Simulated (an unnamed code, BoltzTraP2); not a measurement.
# CdSiN2 (invented, alpha-NaFeO2 type): band edges, effective masses and transport

Wanted: the gap, valleys, effective masses and constant-relaxation-time transport of CdSiN2 (invented, alpha-NaFeO2 type).

Method: DFT PBE, scalar-relativistic, plane waves, PAW, in the unnamed code.

## 1. The starting structure

Symmetry: R-3m, No. 166, trigonal system. Conventional cell: a = 3.019 Å, b = 3.019 Å, c = 14.792 Å, α = 90.00°, β = 90.00°, γ = 120.00°. Cd has 6 N at 2.13 Å nearest. Si has 6 N at 2.13 Å nearest. Nearest to N lie 3 Cd at 2.13 Å and 3 Si at 2.13 Å. Farther neighbours and most contacts between anions are not listed.

Structure file:

```cif
data_structure
_symmetry_space_group_name_H-M 'P 1'
_symmetry_Int_Tables_number 1
_cell_length_a 5.2297
_cell_length_b 5.2297
_cell_length_c 5.2297
_cell_angle_alpha 33.557
_cell_angle_beta 33.557
_cell_angle_gamma 33.557
_cell_volume 38.93
loop_
_atom_site_label
_atom_site_type_symbol
_atom_site_fract_x
_atom_site_fract_y
_atom_site_fract_z
_atom_site_occupancy
Cd1 Cd 0.00000 0.00000 0.00000 1
Si2 Si 0.50000 0.50000 0.50000 1
N3 N 0.25000 0.25000 0.25000 1
N4 N 0.75000 0.75000 0.75000 1
```

## 2. A first look on a coarse mesh

A cheap first run: it tells metal from semiconductor and sets the mesh and the occupations of what follows.

Input file input.yaml:

```yaml
crystal:
  lattice:
    - [1.509673, 0.87161, 4.930571]
    - [-1.509673, 0.87161, 4.930571]
    - [0.0, -1.74322, 4.930571]
  atoms:
    - { symbol: Cd, position: [1.0, 0.0, 0.0] }
    - { symbol: Si, position: [0.5, 0.5, 0.5] }
    - { symbol: "N", position: [0.25, 0.25, 0.25] }
    - { symbol: "N", position: [0.75, 0.75, 0.75] }
kpoints:
  mp_grid: { grid: [9, 9, 9] }
hamiltonian:
  xc: pbe
scf:
  occupations: { method: gaussian, width: 0.1 }
output:
  forces: true
  stress: true
  eigenvalues: true
```

The run is started by

```sh
$ dft run input.yaml --threads 2 --pin off --max-ram 5120MiB --backend cpu --events-out ev --progress --plain --runs-dir out
```

Numbers of over 12 decimals in the logs are rounded to 6 here.

Output:

```text
basis.fft_grid_basis auto: the FFT boxes are laid along the combinations [[1, 0, -1], [0, 1, -1], [0, 0, 1]] of the cell's own vectors, 3.019, 3.019 and 5.230 Å long. The dense box has 24×24×36 points. Along the cell's own vectors, as sized, it would have 36×36×36, 2.25 times as many. Of the 12 symmetry operations that the crystal satisfies within crystal.symmetry.tolerance (time reversal apart; of a slab, those that [...]
Engine: dft, aarch64-unknown-linux-gnu
Pseudopotentials: kind: paw
Pseudopotential: Cd, paw, valence charge 20, recommended cutoff 420 eV (normal), Cd.paw
Pseudopotential: Si, paw, valence charge 4, recommended cutoff 420 eV (normal), Si.paw
Pseudopotential: N, paw, valence charge 5, recommended cutoff 420 eV (normal), N.paw
Functional definition: PBE
  parameter kappa = 0.804
  parameter beta = 0.066725
  exchange = pbe_x(kappa = kappa, mu = beta*pi^2/3)
  correlation = pbe_c(beta = beta)
Crystal: 4 atoms, lattice volume = 38.927 Å³
Basis set: ecut = 420 eV, 731 PW (Γ), FFT grids on a1−a3, a2−a3, a3, exchange–correlation on 48×48×72 points (8 copies of the dense FFT grid, shifted against one another)
Bands: 21, of which v1, the nominal top of the filled ones, is band 17 counted from 1 (16 counted from 0)
Symmetry: 12 space group operations
Space group: R-3m (ITA 166), of the structure as read, at distance tolerance 3.4e-5 Å
k-points: 85 of 729
Non-local potential: Cd, projectors of the file, l = 0: 3, l = 1: 2, l = 2: 2, l = 3: 1
Non-local potential: Si, projectors of the file, l = 0: 2, l = 1: 2, l = 2: 2
Non-local potential: N, projectors of the file, l = 0: 2, l = 1: 2, l = 2: 1
PAW form: soft (Blöchl's): semilocal exchange-correlation on the pseudo side does not see the compensation charge
PAW one-centre angular grid: Cd, 590 points (default); XC on 64 Gauss nodes
PAW one-centre angular grid: Si, 110 points (default); XC on 64 Gauss nodes
PAW one-centre angular grid: N, 110 points (default); XC on 64 Gauss nodes
Initial density: superposition of atomic densities (neutral atoms: chi_scale 0, normalization atom), corrected by the library's trained network
Initial wavefunctions: pseudopotential atomic-orbital guess
Functional: x = pbe(κ = 0.804, μ = 0.219515), c = pbe(β = 0.066725)
SCF iter   1: F=—  HF=-9655.607872 eV  |F-HF|=—  |Δ(HF+E_count)|=         —  Δρ=4.10e-3  dr2=6.42e-3  ethr=1.77e-3  ⟨swp⟩=5.1  Hψ=7743  notcnv=0
preconditioner: auto → none  [insulator: Δε(μ)=0.614 eV  Ē_g=12.782 eV  σ=0.100 eV  W_gap=1.00  n_scr=16 (ndim 8)  ℏωp=30.3 eV  f_vac=0.000  D(μ)=0.00/eV (n_scr^D=0)  ε∞_Penn≈6.6]
SCF iter   2: F=—  HF=-9655.607183 eV  |F-HF|=—  |Δ(HF+E_count)|=   6.89e-4  Δρ=1.47e-3  dr2=4.99e-4  ethr=1.89e-5  ⟨swp⟩=2.5  Hψ=3503  notcnv=0
SCF iter   3: F=—  HF=-9655.607124 eV  |F-HF|=—  |Δ(HF+E_count)|=   5.90e-5  Δρ=7.00e-4  dr2=9.48e-5  ethr=1.47e-6  ⟨swp⟩=2.0  Hψ=2521  notcnv=0
SCF iter   4: F=—  HF=-9655.607161 eV  |F-HF|=—  |Δ(HF+E_count)|=   3.78e-5  Δρ=1.03e-4  dr2=1.86e-6  ethr=2.79e-7  ⟨swp⟩=2.5  Hψ=2699  notcnv=0
iter 5 did not close the SCF: its close was put off for the readings that it lacked (scf_convergence_deferred on its scf_iter line)
SCF iter   5: F=-9655.607162 eV  HF=-9655.607162 eV  |F-HF|=3.09e-8  |Δ(HF+E_count)|=   7.50e-7  Δρ=1.66e-5  dr2=3.87e-8  ethr=5.47e-9  ⟨swp⟩=2.3  Hψ=2695  notcnv=0
SCF iter   6: F=-9655.607162 eV  HF=-9655.607162 eV  |F-HF|=3.57e-10  |Δ(HF+E_count)|=   3.46e-8  Δρ=1.93e-6  dr2=5.45e-10  ethr=1.14e-10  ⟨swp⟩=2.1  Hψ=6280  notcnv=0
SCF 1 converged in 6 iterations: F = -9655.607162 eV  dr2 = 5.45e-10
  greatest PAW one-centre occupation: 1.000 electrons in one spin orbital (limit 2), on the Cd atom at site 0 (counted from 0), in its partial waves of l = 1
SCF converged after 6 iterations
Free energy (F): -9655.607162 eV
Harris-Foulkes:  -9655.607162 eV  (|F-HF|=3.57e-10)
Internal energy: -9655.607162 eV  (E = F + TS)
E sigma→0 (E₀):  -9655.607162 eV
Entropy (-TS):   -0.000000 eV (-0.000 meV/atom)
Fermi energy:    16.072320 eV
--- Per-component energies (eV) ---
  E_band       = -233.625786
  E_kinetic    = 816.478301
  E_local      = -3776.640896  (includes V_loc(G=0)·N_el)
  E_nonlocal   = 150.366543
  E_hartree    = 1792.399552
  E_xc         = -355.891682
  E_vxc        = -426.793173  (∫ρ·V_xc dr)
  E_paw        = -4851.177640  (= ΣΔE_a)
  E_vpaw       = -581.835064  (= ΣTr[D̂ρ^β])
  E_aug_tail   = 0.000210  (compensation charges beyond the density's cutoff)
  E_ewald      = -3431.141548
  E_smearing   = -0.000000  (= −TS)
  E_closure    = 0.000000  (closes the sum)
  Σ components = -9655.607162   (vs F -9655.607162, Δ=0.00e0)
--- Forces (eV/Å), atoms counted from 1 ---
  atom   1  Cd     0.00000000     0.00000000     0.00000000
  atom   2  Si     0.00000000     0.00000000     0.00000000
  atom   3  N      0.00000000     0.00000000    -6.99445122
  atom   4  N      0.00000000    -0.00000000     6.99445122
  max |Σ_I F_I| component: 8.48e-30 eV/Å
--- Stress (GPa, compression-positive) ---
       23.997927       0.000000      -0.000000
        0.000000      23.997927      -0.000000
        0.000000      -0.000000      28.101377
  P = ⅓ Tr σ = 25.3657 GPa (253.657 kbar)
--- Band table (eV; the first three rows and the last of 85) ---
  k-point 0: bands = [... 13 lower, 14.1625, 14.1764, 15.3087, 15.3087, 17.0038, 19.1006, 22.4376, 22.4376]
  k-point 1: bands = [... 13 lower, 13.8378, 14.1059, 14.5184, 15.0431, 18.0289, 19.9694, 21.7447, 22.8064]
  k-point 2: bands = [... 13 lower, 11.9463, 13.9204, 14.4686, 14.5786, 19.1567, 20.3905, 22.0631, 23.4941]
  k-point 84: bands = [... 13 lower, 13.3917, 13.6144, 14.6076, 15.5105, 19.5977, 20.1087, 22.6430, 23.3180]
```

The job ended after 1.7 s (2 threads of Arm Neoverse V2, shared host; peak memory 0.34 GiB; 3.2 s of CPU time).

In the SCF lines HF is the Harris–Foulkes energy and dr2 the Hartree energy of the density residual, in eV; the loop may stop once dr2 is under the threshold and the program's other checks hold. Hψ counts applications of the Hamiltonian.

Numbers from this step:

```
free energy                         : -9655.6072 eV
pressure                            : 25.37 GPa
energy per atom                     : -2413.9018 eV
volume per atom                     : 9.732 Å³
VBM k                               : 0.1111, -0.3333, -0.2222
CBM k                               : 0.1111, -0.4444, -0.4444
gap on the ground-state mesh        : 0.5851 eV
direct gap on the ground-state mesh : 0.8098 eV
```

Force by atom:

```
atom  x (eV/Å)  y (eV/Å)  z (eV/Å)  size
 Cd1      0.00      0.00      0.00  0.00
 Si2      0.00      0.00      0.00  0.00
  N3      0.00      0.00     -6.99  6.99
  N4      0.00      0.00      6.99  6.99
```

The cell starts compressed (25.4 GPa), and the mesh shows a gap of 0.59 eV.

## 3. Rough relaxation

The start is far from rest, so a rough relaxation on the coarse mesh comes first.

input.yaml, as its differences from that of step 2:

```diff
@@ -20 +20,6 @@
   eigenvalues: true
+relax:
+  adjacent_minimum: "off"
+  f_tol: 0.05
+  max_steps: 80
+  cell: { stress_tol: 0.5 }
```

Output:

```text
[...]
Crystal: 4 atoms, lattice volume = 38.927 Å³
Basis set: ecut = 420 eV, 731 PW (Γ), FFT grids on a1−a3, a2−a3, a3, exchange–correlation on 48×48×72 points (8 copies of the dense FFT grid, shifted against one another)
Bands: 21, of which v1, the nominal top of the filled ones, is band 17 counted from 1 (16 counted from 0)
Symmetry: 12 space group operations
[...]
k-points: 85 of 729
[...]
SCF iter   1: F=—  HF=-9655.607872 eV  |F-HF|=—  |Δ(HF+E_count)|=         —  Δρ=4.10e-3  dr2=6.42e-3  ethr=1.77e-3  ⟨swp⟩=5.1  Hψ=7743  notcnv=0
[...]
SCF iter   6: F=-9655.607162 eV  HF=-9655.607162 eV  |F-HF|=3.57e-10  |Δ(HF+E_count)|=   3.44e-8  Δρ=1.93e-6  dr2=5.46e-10  ethr=1.14e-10  ⟨swp⟩=2.2  Hψ=6274  notcnv=0
SCF 1 converged in 6 iterations: F = -9655.607162 eV  dr2 = 5.46e-10
[...]
relax step   1: F+E_penalty+E_count = -9655.60716222 eV  Δ(F+E_penalty+E_count) = +0.000e0 eV  max|allowed force component| = 6.994e0 eV/Å  Δτ_max = 0.0000 Å  P = +25.366 GPa  Ω = 38.927 Å³  (6 SCF iters, dr2 threshold 1.00e-7 eV, accepted)
Crystal: 4 atoms, lattice volume = 41.263 Å³
Basis set: ecut = 420 eV, 809 PW (Γ), FFT grids on a1−a3, a2−a3, a3, exchange–correlation on 48×48×72 points (8 copies of the dense FFT grid, shifted against one another)
[...]
iter 1 solved again at ethr=2.18e-4 eV; its pass at ethr=3.10e-3 eV (dr2=7.40e-2 eV) is discarded
[...]
SCF iter   6: F=-9657.681107 eV  HF=-9657.681107 eV  |F-HF|=4.66e-8  |Δ(HF+E_count)|=   5.74e-7  Δρ=2.14e-5  dr2=8.11e-8  ethr=1.18e-9  ⟨swp⟩=5.1  Hψ=7656  notcnv=0
SCF 2 converged in 6 iterations: F = -9657.681107 eV  dr2 = 8.11e-8
relax step   2: F+E_penalty+E_count = -9657.68110731 eV  Δ(F+E_penalty+E_count) = -2.074e0 eV  max|allowed force component| = 2.740e0 eV/Å  Δτ_max = 0.1950 Å  P = -1.364 GPa  Ω = 41.263 Å³  energy of the carried Pulay correction = -7.071e-3 eV  (6 SCF iters, dr2 threshold 4.00e-7 eV, accepted)
Crystal: 4 atoms, lattice volume = 39.131 Å³
Basis set: ecut = 420 eV, 773 PW (Γ), FFT grids on a1−a3, a2−a3, a3, exchange–correlation on 48×48×72 points (8 copies of the dense FFT grid, shifted against one another)
[...]
SCF iter   6: F=-9658.409210 eV  HF=-9658.409210 eV  |F-HF|=1.22e-7  |Δ(HF+E_count)|=   3.23e-7  Δρ=3.78e-5  dr2=2.70e-7  ethr=1.18e-9  ⟨swp⟩=6.1  Hψ=8289  notcnv=0
SCF 3 converged in 6 iterations: F = -9658.409210 eV  dr2 = 2.70e-7
[...]
relax step   3: F+E_penalty+E_count = -9658.40921011 eV  Δ(F+E_penalty+E_count) = -7.281e-1 eV  max|allowed force component| = 8.455e-1 eV/Å  Δτ_max = 0.1756 Å  P = +11.094 GPa  Ω = 39.131 Å³  energy of the carried Pulay correction = -6.330e-4 eV  (6 SCF iters, dr2 threshold 4.00e-7 eV, accepted)
[...]
relax step   4: F+E_penalty+E_count = -9658.52005481 eV  Δ(F+E_penalty+E_count) = -1.108e-1 eV  max|allowed force component| = 3.366e-1 eV/Å  Δτ_max = 0.0238 Å  P = -1.904 GPa  Ω = 41.039 Å³  energy of the carried Pulay correction = -6.412e-3 eV  (6 SCF iters, dr2 threshold 4.00e-7 eV, accepted)
[...]
relax step   5: F+E_penalty+E_count = -9658.52711864 eV  Δ(F+E_penalty+E_count) = -7.064e-3 eV  max|allowed force component| = 6.158e-3 eV/Å  Δτ_max = 0.0120 Å  P = +0.204 GPa  Ω = 40.750 Å³  energy of the carried Pulay correction = -5.553e-3 eV  (6 SCF iters, dr2 threshold 4.00e-7 eV, accepted)
[...]
relax step   6: F+E_penalty+E_count = -9658.55309112 eV  Δ(F+E_penalty+E_count) = -2.597e-2 eV  max|allowed force component| = 3.325e-3 eV/Å  Δτ_max = 0.0000 Å  P = +0.943 GPa  Ω = 40.750 Å³  stress off target by 1.81e0 GPa  SCF on the basis re-selected at this cell (its energy is not comparable with the rows above)  (6 SCF iters)
[...]
relax step   7: F+E_penalty+E_count = -9658.55341062 eV  Δ(F+E_penalty+E_count) = -3.195e-4 eV  max|allowed force component| = 6.168e-3 eV/Å  Δτ_max = 0.0023 Å  P = -0.023 GPa  Ω = 40.958 Å³  energy of the carried Pulay correction = -6.419e-4 eV  (6 SCF iters, dr2 threshold 4.00e-7 eV, accepted)
[...]
relax step   8: F+E_penalty+E_count = -9658.55401028 eV  Δ(F+E_penalty+E_count) = -5.997e-4 eV  max|allowed force component| = 6.136e-3 eV/Å  Δτ_max = 0.0000 Å  P = -0.022 GPa  Ω = 40.958 Å³  stress off target by 5.02e-1 GPa  SCF on the basis re-selected at this cell (its energy is not comparable with the rows above)  (6 SCF iters)
[...]
relax step   9: F+E_penalty+E_count = -9658.55421299 eV  Δ(F+E_penalty+E_count) = -2.027e-4 eV  max|allowed force component| = 1.063e-2 eV/Å  Δτ_max = 0.0000 Å  P = +0.066 GPa  Ω = 40.940 Å³  energy of the carried Pulay correction = +5.751e-5 eV  (6 SCF iters, dr2 threshold 4.00e-7 eV, accepted)
[...]
SCF iter   1: F=—  HF=-9658.554104 eV  |F-HF|=—  |Δ(HF+E_count)|=         —  Δρ=8.83e-6  dr2=3.52e-9  ethr=9.63e-8  ⟨swp⟩=3.0  Hψ=12495  notcnv=0
eigensolver tolerance schedule: the retry pair's looser diagonalisation over-reported the residual by 9306.53 of it (diagonalisation noise at 0.41 of the residual, at the tolerance the schedule requests for it); recorded, not acted on — ethr = c·dr2/N_el stays at c = 1.0e-1
[...]
SCF iter   2: F=—  HF=-9658.554169 eV  |F-HF|=—  |Δ(HF+E_count)|=   6.47e-5  Δρ=4.34e-6  dr2=9.78e-10  ethr=1.03e-11  ⟨swp⟩=3.0  Hψ=3725  notcnv=0
[...]
SCF iter   7: F=-9658.554169 eV  HF=-9658.554169 eV  |F-HF|=0.00e0  |Δ(HF+E_count)|=  1.82e-12  Δρ=3.93e-9  dr2=4.02e-15  ethr=1.00e-12  ⟨swp⟩=1.0  Hψ=3910  notcnv=0
SCF 10 converged in 7 iterations: F = -9658.554169 eV  dr2 = 4.02e-15
relax step  10: F+E_penalty+E_count = -9658.55416870 eV  Δ(F+E_penalty+E_count) = +4.428e-5 eV  max|allowed force component| = 1.062e-2 eV/Å  Δτ_max = 0.0000 Å  P = +0.066 GPa  Ω = 40.940 Å³  stress off target by 6.99e-2 GPa  SCF on the basis re-selected at this cell (its energy is not comparable with the rows above)  (7 SCF iters)
basis re-selected at this cell: Δ(F+E_penalty+E_count) = +4.428e-5 eV, ΔP = -0.001 GPa vs the last step (what re-selecting the basis moved, of the pressure what is left beyond the Pulay correction that the steps carried, after the strain that the cell walked since its last selection, with what the two solves' SCF thresholds leave and, on support functions, any second-order correction that the steps lacked; it is no m [...]
SCF converged after 7 iterations
Free energy (F): -9658.554169 eV
[...]
Internal energy: -9658.554169 eV  (E = F + TS)
E sigma→0 (E₀):  -9658.554169 eV
Fermi energy:    14.828630 eV
[...]
--- Forces (eV/Å), atoms counted from 1 ---
  atom   1  Cd     0.00000000     0.00000000    -0.00000000
  atom   2  Si     0.00000000     0.00000000     0.00000000
  atom   3  N      0.00000000    -0.00000000    -0.01061942
  atom   4  N      0.00000000     0.00000000     0.01061942
  max |Σ_I F_I| component: 3.47e-18 eV/Å
--- Stress (GPa, compression-positive) ---
        0.069910       0.000000      -0.000000
        0.000000       0.069910       0.000000
       -0.000000       0.000000       0.057099
  P = ⅓ Tr σ = 0.0656 GPa (0.656 kbar)
--- Band table (eV; the first three rows and the last of 85) ---
  k-point 0: bands = [... 13 lower, 13.0835, 13.0835, 13.6325, 13.6325, 15.3299, 19.7871, 21.0456, 23.5699]
  k-point 1: bands = [... 13 lower, 12.5751, 12.6420, 13.6792, 13.7618, 15.9595, 20.4410, 21.0014, 23.9875]
  k-point 2: bands = [... 13 lower, 11.0967, 11.9706, 13.6772, 13.7740, 16.5659, 20.3655, 21.7385, 24.2923]
  k-point 84: bands = [... 13 lower, 12.0894, 12.4717, 13.1643, 13.9298, 17.7681, 20.0193, 21.1268, 22.9446]
--- Relaxed structure (7 steps of the walk, 7 accepted, 3 SCFs on fresh bases) ---
  F+E_penalty+E_count = -9658.55416870 eV   max|allowed force component| = 1.062e-2 eV/Å   (the final SCF, on the basis selected at the relaxed cell)
  cell:  # Å, volume = 40.9401 Å³
    - [1.460602, 0.843279, 5.539796]
    - [-1.460602, 0.843279, 5.539796]
    - [0, -1.686558, 5.539796]
  atoms:
    - { symbol: Cd, position: [1.0, -5.551115123125783e-17, 5.551115123125783e-17] }
    - { symbol: Si, position: [0.500000, 0.500000, 0.500000] }
    - { symbol: N, position: [0.225598, 0.225598, 0.225598] }
    - { symbol: N, position: [0.774402, 0.774402, 0.774402] }
```

The job ended after 21 s (2 threads; peak memory 0.38 GiB).

Step by step:

```csv
step,energy less that of the first step (eV),largest force component (eV/Å),pressure (GPa),volume (Å³)
1,0.0000,6.9945,25.37,38.93
2,-2.0739,2.7398,-1.36,41.26
3,-2.8020,0.8455,11.09,39.13
4,-2.9129,0.3366,-1.90,41.04
5,-2.9200,0.0062,0.20,40.75
6*,-2.9459,0.0033,0.94,40.75
7,-2.9462,0.0062,-0.02,40.96
8*,-2.9468,0.0061,-0.02,40.96
9,-2.9471,0.0106,0.07,40.94
10*,-2.9470,0.0106,0.07,40.94
```

Relaxation steps marked * repeat the geometry before them on a plane-wave basis chosen anew for their cell, so energy and pressure can jump there.

Forces are held to the 12 operations that the run works with; a distortion that breaks them can't arise in this run.

| cell as run | before | after | change |
| --- | --- | --- | --- |
| a (Å) | 5.230 | 5.791 | +10.7 % |
| b (Å) | 5.230 | 5.791 | +10.7 % |
| c (Å) | 5.230 | 5.791 | +10.7 % |
| α (°) | 33.56 | 29.22 | -12.9 % |
| β (°) | 33.56 | 29.22 | -12.9 % |
| γ (°) | 33.56 | 29.22 | -12.9 % |
| volume (Å³/atom) | 9.73 | 10.24 | +5.2 % |

The atoms that moved most (Å, as changes of fractional coordinates times the final cell):

| atom | dx | dy | dz | length |
| --- | --- | --- | --- | --- |
| N3 | 0.000 | 0.000 | -0.406 | 0.406 |
| N4 | 0.000 | 0.000 | 0.406 | 0.406 |

Final coordinates:

```cif
data_structure
_symmetry_space_group_name_H-M 'P 1'
_symmetry_Int_Tables_number 1
_cell_length_a 5.7908
_cell_length_b 5.7908
_cell_length_c 5.7908
_cell_angle_alpha 29.219
_cell_angle_beta 29.219
_cell_angle_gamma 29.219
_cell_volume 40.94
loop_
_atom_site_label
_atom_site_type_symbol
_atom_site_fract_x
_atom_site_fract_y
_atom_site_fract_z
_atom_site_occupancy
Cd1 Cd 0.00000 0.00000 0.00000 1
Si2 Si 0.50000 0.50000 0.50000 1
N3 N 0.22560 0.22560 0.22560 1
N4 N 0.77440 0.77440 0.77440 1
```

Numbers from this step:

| Quantity | Value |
| --- | --- |
| free energy | -9658.5542 eV |
| pressure | 0.06564 GPa |
| energy per atom | -2414.6385 eV |
| volume per atom | 10.24 Å³ |
| VBM k | 0, 0.2222, -0.2222 |
| CBM k | 0, 0, 0 |
| gap on the ground-state mesh | 1.020 eV |
| direct gap on the ground-state mesh | 1.697 eV |

The relaxation ends with a largest force component of 0.011 eV/Å and a pressure of 0.07 GPa.

(Continued in part 2 of 4.)

[Launcher and loader lines and one remark on files are left out of these logs.]

[Logs are printed without paths, hosts, clocks, repeated set-up lines and the standing remarks that a program may print on its own settings, such as how far it seeks lower states.]

[Hosts, paths, dates, database ids (printed as entryN), source tags and the programs' standing remarks are cut or masked in the printed files.]
